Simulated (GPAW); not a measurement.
# 1T-TaS2 monolayer: work function by functional and basis, part 2 of 2

How far do functional and basis move the work function of 1T-TaS2 monolayer?

GPAW 26.7.0; GPAW, PAW setups; layer in a repeated cell with vacuum, relaxation of atoms and in-plane cell (the session's first sound run).

So far, upper work function (eV): step 3 (plane waves, PBE) 5.16; step 5 (self-consistent run: xc = "vdW-DF2", GPAW, PAW setups, GPAW) 5.49; step 6 (self-consistent run: xc = "RPBE") 5.06; step 7 (OptPBE vdW: xc = "optPBE-vdW", GPAW, PAW setups, GPAW) 5.38; step 8 (self-consistent run: xc = "LDA") 5.42.

## Step 9: Real-space grid: mode = "fd"

Level of this step: GPAW, PAW setups; slab in vacuum (GPAW).

A real-space grid is a second complete basis, so it checks the plane-wave result.

Contents of run.py:

```python
import json
import numpy as np
from ase import Atoms
from gpaw import GPAW

slab = Atoms(
    ['S', 'Ta', 'S'],
    positions=[
        [1.68968, 0.97553, 7.00000],
        [0.00000, -0.00000, 8.53586],
        [-0.00000, 1.95107, 10.07171]],
    cell=[[3.37936, 0.0, 0.0], [-1.68968, 2.92661, 0.0], [0.0, 0.0, 17.0717]],
    pbc=[True, True, False])

slab.calc = GPAW(mode='fd', h=0.18, xc='PBE', kpts={'size': (9, 9, 1), 'gamma': True},
                 occupations={'name': 'fermi-dirac', 'width': 0.05}, nbands='160%',
                 convergence={'density': 1e-05}, maxiter=200,
                 poissonsolver={'dipolelayer': 'xy'},
                 symmetry={'tolerance': 1e-3}, txt='slab.txt')
result = {}
energy = slab.get_potential_energy()
fermi = slab.calc.get_fermi_level()
v = slab.calc.get_electrostatic_potential().mean((0, 1)) - fermi
n = slab.calc.get_pseudo_density().mean((0, 1))
L = slab.cell[2, 2]
z = np.arange(len(v)) * L / len(v)
low, high = slab.positions[:, 2].min(), slab.positions[:, 2].max()
below, above = np.interp([low - 4.8, high + 4.8], z, v)
slopes = [np.interp(x, z, np.gradient(v, z)) for x in (low - 4.8, high + 4.8)]
eps = np.array([[slab.calc.get_eigenvalues(k, s) for k in range(len(slab.calc.get_ibz_k_points()))]
                for s in range(slab.calc.get_number_of_spins())]) - fermi
top, bottom = eps[eps < 0].max(), eps[eps > 0].min()
dipole = slab.get_dipole_moment()[2]
print(f'energy {energy:.4f} eV, Fermi level {fermi:.4f} eV, dipole {dipole:.5f} e A')
print(f'potential 4.8 A off the faces, from the Fermi level: lower {below:.4f} eV, upper {above:.4f} eV')
print(f'slope of the potential there: lower {slopes[0]:.5f}, upper {slopes[1]:.5f} eV/A')
print(f'nearest levels on the mesh: {top:.4f} and {bottom:.4f} eV')
print('magnetic moment', round(slab.get_magnetic_moment(), 3))
result.update(energy=energy, fermi=fermi, dipole=dipole, below=below, above=above, slopes=slopes, edges=[top, bottom],
              z=z.tolist(), v=v.tolist(), n=n.tolist(), positions=slab.positions.tolist(),
              forces=slab.get_forces(apply_constraint=False).tolist(), moments=slab.get_magnetic_moments().tolist())
json.dump(result, open('result.json', 'w'))
```

The run is started by

```console
$ OMP_NUM_THREADS=1 OPENBLAS_NUM_THREADS=1 python run.py
```

What it wrote:

```text
energy -21.0932 eV, Fermi level -5.1597 eV, dipole 0.00014 e A
potential 4.8 A off the faces, from the Fermi level: lower 5.1610 eV, upper 5.1585 eV
slope of the potential there: lower -0.00005, upper 0.00005 eV/A
nearest levels on the mesh: -0.1926 and 0.0277 eV
magnetic moment 0.0
```

Elapsed: 43 s, on 1 thread of Arm Neoverse V1, shared host; peak memory 0.33 GiB.

Numbers from this step:

- dipole along the normal: 1.37e-4 e·Å
- levels nearest the Fermi level on the mesh: -0.1926, 0.02770 eV from the Fermi level
- upper work function: 5.158 eV
- lower work function: 5.161 eV

The electrostatic potential energy of an electron (without an applied field's), less the Fermi level, planar mean by z:

z (Å), electrostatic potential energy of an electron (without an applied field's), less the Fermi level, planar mean (eV) and a bar from the least value:
```
        0        5.2 ##############################
        1        5.2 ##############################
        2        5.2 ##############################
        3        5.2 ##############################
        4        5.2 ##############################
        5        5.1 ##############################
        6        3.3 ###########################
        7      -16.5 
        8      -10.8 ########
        9      -12.5 ######
       10      -16.2 
       11        2.8 ###########################
       12        5.1 ##############################
       13        5.2 ##############################
       14        5.2 ##############################
       15        5.2 ##############################
       16        5.2 ##############################
```

The upper face's work function is 5.158 eV, against 5.159 eV in the first plane-wave PBE run at this geometry.

## Step 10: Atomic orbitals: mode = "lcao"

Atom-centred orbitals end a few angstrom from the surface, which tests how much the density's tail matters.

run.py: that of step 9 with these lines changed.

```diff
@@ -14,4 +14,4 @@
 
-slab.calc = GPAW(mode='fd', h=0.18, xc='PBE', kpts={'size': (9, 9, 1), 'gamma': True},
-                 occupations={'name': 'fermi-dirac', 'width': 0.05}, nbands='160%',
+slab.calc = GPAW(mode='lcao', basis='dzp', h=0.18, xc='PBE', kpts={'size': (9, 9, 1), 'gamma': True},
+                 occupations={'name': 'fermi-dirac', 'width': 0.05}, nbands='120%',
                  convergence={'density': 1e-05}, maxiter=200,
```

What it wrote:

```text
energy -20.3163 eV, Fermi level -5.1607 eV, dipole 0.00014 e A
potential 4.8 A off the faces, from the Fermi level: lower 5.1619 eV, upper 5.1594 eV
slope of the potential there: lower -0.00000, upper 0.00000 eV/A
nearest levels on the mesh: -0.1866 and 0.0285 eV
magnetic moment 0.0
```

Run time: 46 s. Hardware: 1 thread; peak memory 0.24 GiB.

Numbers from this step:

```yaml
levels_nearest_the_fermi_level_on_the_mesh: -0.1866, 0.02852 eV from the Fermi level
upper_work_function: 5.159 eV
lower_work_function: 5.162 eV
```

Table of electrostatic potential energy of an electron (without an applied field's), less the Fermi level, planar mean by z:

| z (Å) | electrostatic potential energy of an electron (without an applied field's), less the Fermi level, planar mean (eV) |
| --- | --- |
| 0.0 | 5.16 |
| 0.5 | 5.16 |
| 1.0 | 5.16 |
| 1.5 | 5.16 |
| 2.0 | 5.16 |
| 2.5 | 5.16 |
| 3.0 | 5.16 |
| 3.5 | 5.16 |
| 4.0 | 5.16 |
| 4.5 | 5.16 |
| 5.0 | 5.12 |
| 5.5 | 4.84 |
| 6.0 | 3.32 |
| 6.5 | -3.52 |
| 7.0 | -16.5 |
| 7.5 | -7.66 |
| 8.0 | -11.0 |
| 8.5 | -20.9 |
| 9.0 | -12.7 |
| 9.5 | -6.97 |
| 10.0 | -16.3 |
| 10.5 | -5.42 |
| 11.0 | 2.83 |
| 11.5 | 4.74 |
| 12.0 | 5.10 |
| 12.5 | 5.15 |
| 13.0 | 5.16 |
| 13.5 | 5.16 |
| 14.0 | 5.16 |
| 14.5 | 5.16 |
| 15.0 | 5.16 |
| 15.5 | 5.16 |
| 16.0 | 5.16 |
| 16.5 | 5.16 |

The upper face's work function is 5.159 eV, against 5.159 eV in the first plane-wave PBE run at this geometry.

## Step 11: Cost and result by level

Times are for 1 thread of Arm Neoverse V1, shared host. The series side by side:

| no. | run | upper work function (eV) | lower work function (eV) | time | memory (GiB) |
| --- | --- | --- | --- | --- | --- |
| 1 | pw | 5.159 | 5.162 | 16 s | 0.17 |
| 2 | revPBE | 5.062 | 5.065 | 14 s | 0.17 |
| 3 | vdW DF2 | 5.487 | 5.490 | 23 s | 0.28 |
| 4 | RPBE | 5.064 | 5.066 | 15 s | 0.17 |
| 5 | optPBE vdW | 5.376 | 5.379 | 23 s | 0.28 |
| 6 | LDA | 5.420 | 5.422 | 14 s | 0.16 |
| 7 | fd | 5.158 | 5.161 | 43 s | 0.33 |
| 8 | lcao | 5.159 | 5.162 | 46 s | 0.24 |

## Step 12: Side by side

Results and costs are gathered.

This step: comparison of work functions, dipole and cost (GPAW 26.7.0).

Ladder, by row:

| step | code | work function, upper (eV) | work function, lower (eV) | dipole (e Å) | wall time (s) | peak memory (GiB) | threads |
| --- | --- | --- | --- | --- | --- | --- | --- |
| pw | GPAW | 5.159 | 5.162 | 1.29e-4 | 15.55 | 0.17 | 1 |
| revPBE | GPAW | 5.062 | 5.065 | 1.29e-4 | 14.16 | 0.17 | 1 |
| vdW-DF2 | GPAW | 5.487 | 5.49 | 1.29e-4 | 22.8 | 0.28 | 1 |
| RPBE | GPAW | 5.064 | 5.066 | 1.29e-4 | 14.88 | 0.17 | 1 |
| optPBE-vdW | GPAW | 5.376 | 5.379 | 1.28e-4 | 22.84 | 0.28 | 1 |
| LDA | GPAW | 5.42 | 5.422 | 1.29e-4 | 14.16 | 0.16 | 1 |
| fd | GPAW | 5.158 | 5.161 | 1.37e-4 | 42.56 | 0.33 | 1 |
| lcao | GPAW | 5.159 | 5.162 | 1.37e-4 | 45.79 | 0.24 | 1 |

## Step 13: A changed run

One more run, with changed settings.

This step: GPAW, PAW setups; slab in vacuum (GPAW 26.7.0).

run.py: that of step 10 with these lines changed.

```diff
@@ -3,3 +3,3 @@
 from ase import Atoms
-from gpaw import GPAW
+from gpaw import GPAW, PW
 
@@ -12,7 +12,7 @@
     cell=[[3.37936, 0.0, 0.0], [-1.68968, 2.92661, 0.0], [0.0, 0.0, 17.0717]],
-    pbc=[True, True, False])
+    pbc=[True, True, True])
 
-slab.calc = GPAW(mode='lcao', basis='dzp', h=0.18, xc='PBE', kpts={'size': (9, 9, 1), 'gamma': True},
-                 occupations={'name': 'fermi-dirac', 'width': 0.05}, nbands='120%',
-                 convergence={'density': 1e-05}, maxiter=200,
+slab.calc = GPAW(mode=PW(400), xc='PBE', kpts={'size': (9, 9, 1), 'gamma': True},
+                 occupations={'name': 'fermi-dirac', 'width': 0.05}, nbands='160%',
+                 convergence={'density': 1e-05}, maxiter=100,
                  poissonsolver={'dipolelayer': 'xy'},
```

What it wrote:

```text
AssertionError
```

The job ended after 0.98 s (1 thread; peak memory 0.13 GiB).

The input was rejected at the start.

The fault put into the input: a dipole layer in a cell that repeats along the normal (pbc_z = true).

## Step 14: Outcome

```
work function, both faces : 5.16 eV
dipole along the normal   : 1.3e-4 e Å
```

In words: With plane waves and PBE the work function is 5.16 eV on the upper face and 5.16 eV on the lower. Over the sound runs of the table the upper face's work function spans 5.062 (revPBE) to 5.487 eV (vdW-DF2). The cell holds an odd number of electrons, so without spin polarisation it must come out metallic and without a moment, whatever its true state. The layer's cell and atoms come from the relaxation; spin-orbit coupling and temperature are left out.

[Logs are printed without paths, hosts, clocks, repeated set-up lines and the standing remarks that a program may print on its own settings, such as how far it seeks lower states.]

[Hosts, paths, dates, database ids (printed as entryN), source tags and the programs' standing remarks are cut or masked in the printed files.]
